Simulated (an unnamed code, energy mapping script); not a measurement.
# Spin model of CoO in the zinc-blende structure from collinear orders

Aim: the exchange couplings of CoO in the zinc-blende structure from the energies of a few collinear orders, and the ordering temperature that they give.

Program: the unnamed code. Level of theory: PBE with U = 3.5 eV on Co d, ortho-atomic projectors; plane waves, U on orthogonalised atomic orbitals unless named otherwise, collinear spin, no spin–orbit coupling. Results are calculated unless marked as measured.

## (1) The structure

Symmetry: F-43m, No. 216, cubic system. Conventional cell: a = 4.645 Å, b = 4.645 Å, c = 4.645 Å, α = 90.00°, β = 90.00°, γ = 90.00°. Nearest to Co lie 4 O at 2.01 Å. O has 4 Co at 2.01 Å nearest. zincblende prototype, lattice guessed from radii. Farther neighbours and most contacts between anions are not listed.

This cell was built for the study (zincblende prototype, lattice guessed from radii), not taken from an experiment; the compound need not form in this structure.

The cell was relaxed beforehand in the unnamed code under PBE with U = 3.5 eV on Co d, ortho-atomic projectors, from parallel moments.

A Hubbard U penalises fractional filling of the shell. It raises the cost of virtual hops to the neighbours, so couplings that rest on such hops usually weaken.

## (2) Which atoms carry moments

One run in the crystal's own cell, under PBE with U = 3.15 eV on Co d, ortho-atomic projectors, shows which elements keep a moment. Transition or f elements with 0.3 μB or more enter the spin model; moments induced on other atoms do not.

The input, input.yaml:

```yaml
crystal:
  lattice:
    - [0.0, 2.322280058, 2.322280058]
    - [2.322280058, 0.0, 2.322280058]
    - [2.322280058, 2.322280058, 0.0]
  atoms:
    - { symbol: Co, position: [0.0, 0.0, 0.0], spin: 3.0 }
    - { symbol: O, position: [0.25, 0.25, 0.25] }
magnetization:
  spin_polarized: true
kpoints:
  mp_grid: { grid: [10, 10, 10] }
hamiltonian:
  xc: pbe
  hubbard:
    sites: [{ species: Co, l: d, u_eff: 3.15 }]
    projectors: ortho-atomic
scf:
  occupations: { method: fermi_dirac, width: 0.05 }
output:
  eigenvalues: true
```

Started as:

```sh
dft run input.yaml --threads 4 --pin off --max-ram 8192MiB --backend cpu --events-out ev --progress --plain --runs-dir out
```

Numbers of over 12 decimals in the logs are rounded to 6 here.

Log:

```text
Engine: dft, aarch64-unknown-linux-gnu
Pseudopotentials: kind: paw
Pseudopotential: Co, paw, valence charge 17, recommended cutoff 420 eV (normal), Co.paw
Pseudopotential: O, paw, valence charge 6, recommended cutoff 420 eV (normal), O.paw
Functional definition: PBE
  parameter kappa = 0.804
  parameter beta = 0.066725
  exchange = pbe_x(kappa = kappa, mu = beta*pi^2/3)
  correlation = pbe_c(beta = beta)
Crystal: 2 atoms, lattice volume = 25.048 Å³
Basis set: ecut = 420 eV, 531 PW (Γ)
Bands: 17, of which v1, the nominal top of the filled ones, is band 12 counted from 1 (11 counted from 0)
Symmetry: 24 space group operations
Space group: F-43m (ITA 216), of the structure as read, at distance tolerance 2.9e-5 Å
Magnetic group: BNS 216.74 (UNI 1576), of the structure as read, at distance tolerance 2.9e-5 Å
k-points: 47 of 1000 (time reversal used)
Non-local potential: Co, projectors of the file, l = 0: 3, l = 1: 2, l = 2: 3, l = 3: 1
Non-local potential: O, projectors of the file, l = 0: 2, l = 1: 2, l = 2: 1
PAW form: soft (Blöchl's): semilocal exchange-correlation on the pseudo side does not see the compensation charge
PAW one-centre angular grid: Co, 590 points (default); XC on 64 Gauss nodes
PAW one-centre angular grid: O, 110 points (default); XC on 64 Gauss nodes
Initial density: superposition of atomic densities (chi_scale 0.1, normalization cell, long waves kept (reshape's long-wave potential 0.00 eV rms))
Starting moments: Σ|m| = 3 μB on 1 of 2 sites
Initial wavefunctions: pseudopotential atomic-orbital guess
Functional: x = pbe(κ = 0.804, μ = 0.219515), c = pbe(β = 0.066725)
SCF iter   1: F=—  HF=-5692.291391 eV  |F-HF|=—  |Δ(HF+E_count)|=         —  Δρ=2.98e-1 (↑7.91e-2 ↓2.98e-1)  dr2=2.69e1  dr2_m=3.36e0  M=1.786 μB ∫|m|=1.786 μB  β_m=0.30  ethr=3.10e-3  ⟨swp⟩=5.6  Hψ=7223  notcnv=0
preconditioner: auto → none  [metal: Δε(μ)=0.015 eV  Ē_g=13.597 eV  σ=0.050 eV  W_gap=0.07  n_scr=8 (ndim 8)  ℏωp=28.7 eV  f_vac=0.000  D(μ)=2.12/eV (n_scr^D=26)  sad-step TF]
SCF iter   2: F=—  HF=-5690.556445 eV  |F-HF|=—  |Δ(HF+E_count)|=    1.73e0  Δρ=9.02e-2 (↑5.30e-2 ↓9.02e-2)  dr2=1.77e0  dr2_m=4.71e-1  M=3.002 μB ∫|m|=3.002 μB  β_m=1.00  ethr=3.10e-3  ⟨swp⟩=3.0  Hψ=4339  notcnv=0  defer=50
SCF iter   3: F=—  HF=-5690.372931 eV  |F-HF|=—  |Δ(HF+E_count)|=   1.84e-1  Δρ=3.25e-2 (↑3.14e-2 ↓3.25e-2)  dr2=3.14e-1  dr2_m=2.72e-2  M=3.000 μB ∫|m|=3.001 μB  β_m=0.30  ethr=3.10e-3  ⟨swp⟩=2.6  Hψ=3494  notcnv=0  defer=27
SCF iter   4: F=—  HF=-5690.740772 eV  |F-HF|=—  |Δ(HF+E_count)|=   3.68e-1  Δρ=2.48e-2 (↑7.35e-3 ↓2.48e-2)  dr2=5.50e-2  dr2_m=3.42e-2  M=2.993 μB ∫|m|=2.994 μB  β_m=0.30  ethr=1.37e-3  ⟨swp⟩=2.3  Hψ=3197  notcnv=0  defer=69
Mixer restart at iter 4: flushing history
[...]
SCF iter   9: F=—  HF=-5691.539651 eV  |F-HF|=—  |Δ(HF+E_count)|=   1.19e-3  Δρ=1.49e-3 (↑2.71e-4 ↓1.49e-3)  dr2=4.01e-4  dr2_m=1.41e-4  M=3.000 μB ∫|m|=3.004 μB  β_m=0.76  ethr=1.86e-5  ⟨swp⟩=2.1  Hψ=2331  notcnv=0  defer=93
SCF iter  10: F=—  HF=-5691.539867 eV  |F-HF|=—  |Δ(HF+E_count)|=   2.16e-4  Δρ=1.55e-4 (↑8.40e-5 ↓1.55e-4)  dr2=1.21e-6  dr2_m=2.64e-6  M=3.000 μB ∫|m|=3.004 μB  β_m=0.88  ethr=1.74e-6  ⟨swp⟩=2.0  Hψ=2031  notcnv=0  defer=93
SCF iter  11: F=-5691.539876 eV  HF=-5691.539876 eV  |F-HF|=2.80e-8  |Δ(HF+E_count)|=   8.42e-6  Δρ=2.10e-5 (↑6.82e-6 ↓2.10e-5)  dr2=2.41e-8  dr2_m=3.77e-8  M=3.000 μB ∫|m|=3.004 μB  ethr=4.35e-10  ⟨swp⟩=4.9  Hψ=7150  notcnv=0
SCF 1 converged in 11 iterations: F = -5691.539876 eV  dr2 = 2.41e-8
[...]
Symmetry: 4 space group operations
k-points: 144 of 1000 (time reversal used)
[...]
Starting moments: Σ|m| = 3 μB on 1 of 2 sites; this step starts from the density that it was given
[...]
SCF 2 converged in 4 iterations: F = -5691.539876 eV  dr2 = 9.00e-10
an SCF along what the orbitals of the run's state read of its open shells (or to have them read: on a GPU, or by another smearing), with 20 of the crystal's symmetry operations given up (144 k-points in place of 47), reached no lower state that the run goes on to. This is no proof of a minimum
SCF converged after 11 iterations
Magnetization: 3.0000 μB (13.0000 up, 10.0000 down)
Absolute magnetization: 3.0026 μB (∫|ρ↑−ρ↓|, with the PAW one-centre terms)
Spin contamination: 0.0039 ħ² per cell (⟨S²⟩ above its minimum at these occupations)
Per-site moments (μB) at R_I (Å): [(2.481636, 0.829601), (0.202391, 0.829601)]
Free energy (F): -5691.539876 eV
Harris-Foulkes:  -5691.539876 eV  (|F-HF|=2.80e-8)
Internal energy: -5691.539840 eV  (E = F + TS)
E sigma→0 (E₀):  -5691.539858 eV
Entropy (-TS):   -0.000036 eV (-0.018 meV/atom)
Fermi energy:    9.433672 eV
--- Per-component energies (eV) ---
  E_band       = -406.599099
  E_kinetic    = 616.159047
  E_local      = -4002.057597  (includes V_loc(G=0)·N_el)
  E_nonlocal   = 513.299014
  E_hartree    = 1648.641639
  E_xc         = -228.069413
  E_vxc        = -292.928703  (∫ρ·V_xc dr)
  E_hubbard    = 0.573476  (on-site DFT+U / exact-exchange correction)
  E_vhub       = -10.378025  (the Hubbard potential's part of the band-sum identity)
  E_paw        = -1676.623487  (= ΣΔE_a)
  E_vpaw       = -527.968966  (= ΣTr[D̂ρ^β])
  E_aug_tail   = 0.002561  (compensation charges beyond the density's cutoff)
  E_ewald      = -2563.465081
  E_smearing   = -0.000036  (= −TS)
  E_closure    = -0.000000  (closes the sum)
  Σ components = -5691.539876   (vs F -5691.539876, Δ=0.00e0)
--- Band table (eV; the first three rows and the last of 94) ---
  k-point 0 ↑: bands = [... 8 lower, 5.8805, 5.8805, 9.1787, 9.1787, 9.1787, 9.5674, 22.9782, 22.9782, ... 1 higher]
  k-point 1 ↑: bands = [... 8 lower, 5.8594, 5.8594, 8.5594, 9.1159, 9.1159, 10.2903, 22.0577, 23.0448, ... 1 higher]
  k-point 2 ↑: bands = [... 8 lower, 5.8168, 5.8168, 7.6980, 8.9421, 8.9421, 11.4071, 20.2827, 23.0788, ... 1 higher]
  k-point 46 ↓: bands = [... 8 lower, 7.9015, 8.3868, 10.3482, 11.8903, 11.9058, 17.2968, 19.7056, 20.0640, ... 1 higher]
Occupation matrices written to <dir>
```

It took 6.1 s on 4 threads of Arm Neoverse V2, shared host; peak memory 0.63 GiB.

Spin moment in the sphere by atom:

```
atom  spin moment in the sphere (μB)
 Co1                            2.48
  O2                            0.20
```

The run ends ferromagnetic; Co carries the moments.

## (3) A run to fix the orbital filling

A corrected shell can settle in several orbital fillings. One parallel run, with an occupation width a fifth wider than the orders use, therefore is to supply the occupation matrices. All orders start from them.

input.yaml, the sections that differ from step 2:

```yaml
hamiltonian:
  xc: pbe
  hubbard:
    sites: [{ species: Co, l: d, u_eff: 3.5 }]
    projectors: ortho-atomic
scf:
  occupations: { method: fermi_dirac, width: 0.06 }
# crystal, magnetization, kpoints, output: as in step 2
```

Log:

```text
[...]
Crystal: 2 atoms, lattice volume = 25.048 Å³
Basis set: ecut = 420 eV, 531 PW (Γ)
Bands: 17, of which v1, the nominal top of the filled ones, is band 12 counted from 1 (11 counted from 0)
Symmetry: 24 space group operations
[...]
k-points: 47 of 1000 (time reversal used)
[...]
Starting moments: Σ|m| = 3 μB on 1 of 2 sites
[...]
SCF iter   1: F=—  HF=-5692.012304 eV  |F-HF|=—  |Δ(HF+E_count)|=         —  Δρ=2.92e-1 (↑7.84e-2 ↓2.92e-1)  dr2=2.61e1  dr2_m=3.16e0  M=1.836 μB ∫|m|=1.836 μB  β_m=0.30  ethr=3.10e-3  ⟨swp⟩=5.8  Hψ=7221  notcnv=0
[...]
SCF iter  12: F=-5691.477508 eV  HF=-5691.477508 eV  |F-HF|=3.43e-9  |Δ(HF+E_count)|=   5.65e-8  Δρ=6.08e-6 (↑4.81e-6 ↓6.08e-6)  dr2=1.05e-8  dr2_m=3.40e-9  M=3.000 μB ∫|m|=3.005 μB  ethr=1.80e-10  ⟨swp⟩=1.0  Hψ=4299  notcnv=0
SCF 1 converged in 12 iterations: F = -5691.477508 eV  dr2 = 1.05e-8
[...]
Symmetry: 4 space group operations
k-points: 144 of 1000 (time reversal used)
[...]
SCF converged after 12 iterations
Magnetization: 3.0000 μB (13.0000 up, 10.0000 down)
Absolute magnetization: 3.0027 μB (∫|ρ↑−ρ↓|, with the PAW one-centre terms)
[...]
Per-site moments (μB) at R_I (Å): [(2.490856, 0.829601), (0.192168, 0.829601)]
Free energy (F): -5691.477508 eV
[...]
Internal energy: -5691.477449 eV  (E = F + TS)
E sigma→0 (E₀):  -5691.477478 eV
Entropy (-TS):   -0.000059 eV (-0.029 meV/atom)
Fermi energy:    9.435531 eV
[...]
--- Band table (eV; the first three rows and the last of 94) ---
  k-point 0 ↑: bands = [... 8 lower, 5.6806, 5.6806, 9.1396, 9.1396, 9.1396, 9.5719, 22.9739, 22.9739, ... 1 higher]
  k-point 1 ↑: bands = [... 8 lower, 5.6600, 5.6600, 8.5122, 9.0758, 9.0758, 10.2955, 22.0548, 23.0406, ... 1 higher]
  k-point 2 ↑: bands = [... 8 lower, 5.6185, 5.6185, 7.6273, 8.9000, 8.9000, 11.4169, 20.2825, 23.0746, ... 1 higher]
  k-point 46 ↓: bands = [... 8 lower, 7.7260, 8.2692, 10.4703, 12.0188, 12.0238, 17.3086, 19.7095, 20.0696, ... 1 higher]
Occupation matrices written to <dir>
```

The job ended after 6.8 s (4 threads; peak memory 0.63 GiB).

This step gave:

```
final state                       : ferromagnetic
electrons in the corrected shells : 7.307 e
largest moment                    : 2.491 μB
```

## (4) Run 1 (parallel; cell A, 4 atoms)

The parallel order is the zero of energy for this cell and mesh.

The input, input.yaml:

```yaml
crystal:
  lattice:
    - [0.0, -2.322280058, -2.322280058]
    - [-2.322280058, 0.0, -2.322280058]
    - [2.322280058, 2.322280058, -4.644560116]
  atoms:
    - { symbol: Co, position: [0.5, 0.5, 0.5], spin: 3.0 }
    - { symbol: Co, position: [0.0, 0.0, 0.0], spin: 3.0 }
    - { symbol: O, position: [0.125, 0.125, 0.625] }
    - { symbol: O, position: [0.625, 0.625, 0.125] }
magnetization:
  spin_polarized: true
kpoints:
  mp_grid: { grid: [9, 9, 9] }
hamiltonian:
  xc: pbe
  hubbard:
    sites:
      - { species: Co, l: d, u_eff: 3.5 }
      - { site: 0, l: d, u_eff: 3.5, starting_ns: [{ spin: up, occupation_matrix: co1_major }, { spin: down, occupation_matrix: co1_minor }] }
      - { site: 1, l: d, u_eff: 3.5, starting_ns: [{ spin: up, occupation_matrix: co1_major }, { spin: down, occupation_matrix: co1_minor }] }
    projectors: ortho-atomic
    occupation_matrices:
      co1_major:
        matrix:
          - [0.999, 0.0, 0.0, 0.0, 0.0]
          - [0.0, 0.994, 0.0, 0.0, 0.0]
          - [0.0, 0.0, 0.994, 0.0, 0.0]
          - [0.0, 0.0, 0.0, 0.999, 0.0]
          - [0.0, 0.0, 0.0, 0.0, 0.994]
      co1_minor:
        matrix:
          - [0.989, 0.0, 0.0, 0.0, 0.0]
          - [0.0, 0.116, 0.0, 0.0, 0.0]
          - [0.0, 0.0, 0.116, 0.0, 0.0]
          - [0.0, 0.0, 0.0, 0.989, 0.0]
          - [0.0, 0.0, 0.0, 0.0, 0.116]
scf:
  occupations: { method: fermi_dirac, width: 0.05 }
output:
  eigenvalues: true
  write_density: true
  write_potential: true
  elf: true
  volumetric_format: npy
```

Log:

```text
[...]
Crystal: 4 atoms, lattice volume = 50.096 Å³
Basis set: ecut = 420 eV, 1007 PW (Γ)
Bands: 32, of which v1, the nominal top of the filled ones, is band 23 counted from 1 (22 counted from 0)
Symmetry: 12 space group operations
[...]
k-points: 85 of 729 (time reversal used)
[...]
Starting moments: Σ|m| = 6 μB on 2 of 4 sites
[...]
SCF iter   1: F=—  HF=-11384.738226 eV  |F-HF|=—  |Δ(HF+E_count)|=         —  Δρ=1.91e-1 (↑6.71e-2 ↓1.91e-1)  dr2=2.46e1  dr2_m=2.00e0  M=5.014 μB ∫|m|=5.016 μB  β_m=0.30  ethr=3.10e-3  ⟨swp⟩=5.6  Hψ=20499  notcnv=0  defer=1
[...]
spin=Collinear: Kerker preconditioning applied to the charge; magnetization (m = ρ↑ − ρ↓) channel mixes plain (no charge-response kernel on spin).
SCF iter   2: F=—  HF=-11382.363283 eV  |F-HF|=—  |Δ(HF+E_count)|=    2.37e0  Δρ=6.64e-2 (↑3.51e-2 ↓6.64e-2)  dr2=1.59e0  dr2_m=5.85e-1  M=6.000 μB ∫|m|=6.005 μB  β_m=1.00  ethr=3.10e-3  ⟨swp⟩=3.0  Hψ=12936  notcnv=0  defer=363
[...]
SCF iter  14: F=-11382.955392 eV  HF=-11382.955392 eV  |F-HF|=1.58e-10  |Δ(HF+E_count)|=   2.17e-8  Δρ=1.37e-6 (↑1.13e-6 ↓1.37e-6)  dr2=1.74e-10  dr2_m=6.16e-10  M=6.000 μB ∫|m|=6.009 μB  ethr=6.59e-11  ⟨swp⟩=1.0  Hψ=13569  notcnv=0
SCF 1 converged in 14 iterations: F = -11382.955392 eV  dr2 = 1.74e-10
[...]
SCF converged after 14 iterations
an eigenvalue changed by more than its tolerance at an iteration that met the thresholds in force, so the SCF went on 1 time: the last check found none over its tolerance
Magnetization: 6.0000 μB (26.0000 up, 20.0000 down)
Absolute magnetization: 6.0053 μB (∫|ρ↑−ρ↓|, with the PAW one-centre terms)
[...]
Per-site moments (μB) at R_I (Å): [(2.490895, 0.829601), (2.490895, 0.829601), (0.192139, 0.829601), (0.192139, 0.829601)]
Free energy (F): -11382.955392 eV
[...]
Internal energy: -11382.955352 eV  (E = F + TS)
E sigma→0 (E₀):  -11382.955372 eV
Entropy (-TS):   -0.000040 eV (-0.010 meV/atom)
Fermi energy:    9.423257 eV
[...]
--- Specified on-site occupations, and those of the state reported ---
  electrons in the specified blocks: 14.6120 specified, 14.6138 found
  site 0 (l=d) ↑: largest change of an orbital's occupation 0.0004; electrons 4.9800 specified, 4.9803 found; spectral distance 0.0008
[...]
site 0 (l=d) ↓: largest change of an orbital's occupation 0.0001; electrons 2.3260 specified, 2.3266 found; spectral distance 0.0003
[...]
--- Band table (eV; the first three rows and the last of 170) ---
  k-point 0 ↑: bands = [... 19 lower, 5.6805, 5.6805, 8.3492, 8.3492, 9.1396, 9.1396, 9.1396, 9.5721, ... 5 higher]
  k-point 1 ↑: bands = [... 19 lower, 5.6738, 5.6738, 8.3784, 8.3784, 8.8557, 9.1196, 9.1196, 9.8868, ... 5 higher]
  k-point 2 ↑: bands = [... 19 lower, 5.6556, 5.7556, 8.4213, 8.4605, 8.4605, 9.0612, 9.0612, 10.4075, ... 5 higher]
  k-point 84 ↓: bands = [... 19 lower, 8.1579, 10.7447, 10.7522, 12.0493, 12.0637, 12.2027, 12.2354, 17.4824, ... 5 higher]
Occupation matrices written to <dir>
```

Run time: 9.4 s. Hardware: 4 threads; peak memory 0.49 GiB.

Spin moment in the sphere by atom:

```
atom  spin moment in the sphere (μB)
 Co1                            2.49
 Co2                            2.49
  O3                            0.19
  O4                            0.19
```

The run ends ferromagnetic.

Spin density in the ac plane at fractional y = 0.000, with atoms of Co within 0.2 Å of it.

Ten even steps from '0' (0 e/Å³) to '9' (11 e/Å³):
```
65200000000000003
22000000000000000
01000000000000000
00000000000000000
00000000000000000
00000000000000000
00000000000000000
00000000000000000
00000000000000000
00000000000000000
00000000000000000
00000000000000000
00000000000000000
00000000000000000
00000000000000000
00000000000000000
00000000000000000
00000000000000000
00000000000000000
00000000000000000
00000000000000000
00000000000000000
00000000000000000
00000000000000000
00000000000000000
00000000000000001
20000000000000002
63100000000000025
96200000000000026
```
Columns run along a (3.3 Å), rows up along c (5.7 Å). Atoms in or near the plane, at fractional coordinates: Co at (0.00, 0.00).

ELF in the ac plane at fractional y = 0.000, with atoms of Co within 0.2 Å of it. It is the smooth field of the valence electrons, not physical close to the nuclei.

Ten even steps from '0' (0.02) to '9' (0.98):
```
99852101121101369
88753100111001246
44332110000001223
11111110000000111
00000100000000010
33333210000000112
67776532000000135
78888763100000246
78778875310000246
77767876410000246
78777887520000136
78877887521000125
67888887521000013
45777776421000012
23455554321000001
11223322110000000
00011111000000000
00000000000000000
00000000000000000
00000000000000000
00000000000000000
00000000000000000
00001111110000000
01001123221111000
12111233321111111
43211134432112344
86421123432112478
99631013332002589
99841002332001489
```
Columns run along a (3.3 Å), rows up along c (5.7 Å). Atoms in or near the plane, at fractional coordinates: Co at (0.00, 0.00).

(Continued in part 2 of 3.)

[Logs and program files are shortened in this print: banners, set-up blocks, solver, clock and traceback lines can be left out without a mark of their own.]

[Logs are printed without paths, hosts, clocks, repeated set-up lines and the standing remarks that a program may print on its own settings, such as how far it seeks lower states.]

[Hosts, paths, dates, database ids (printed as entryN), source tags and the programs' standing remarks are cut or masked in the printed files.]

[Where a cell is said to come from a database of computed structures, the database is the Materials Project.]
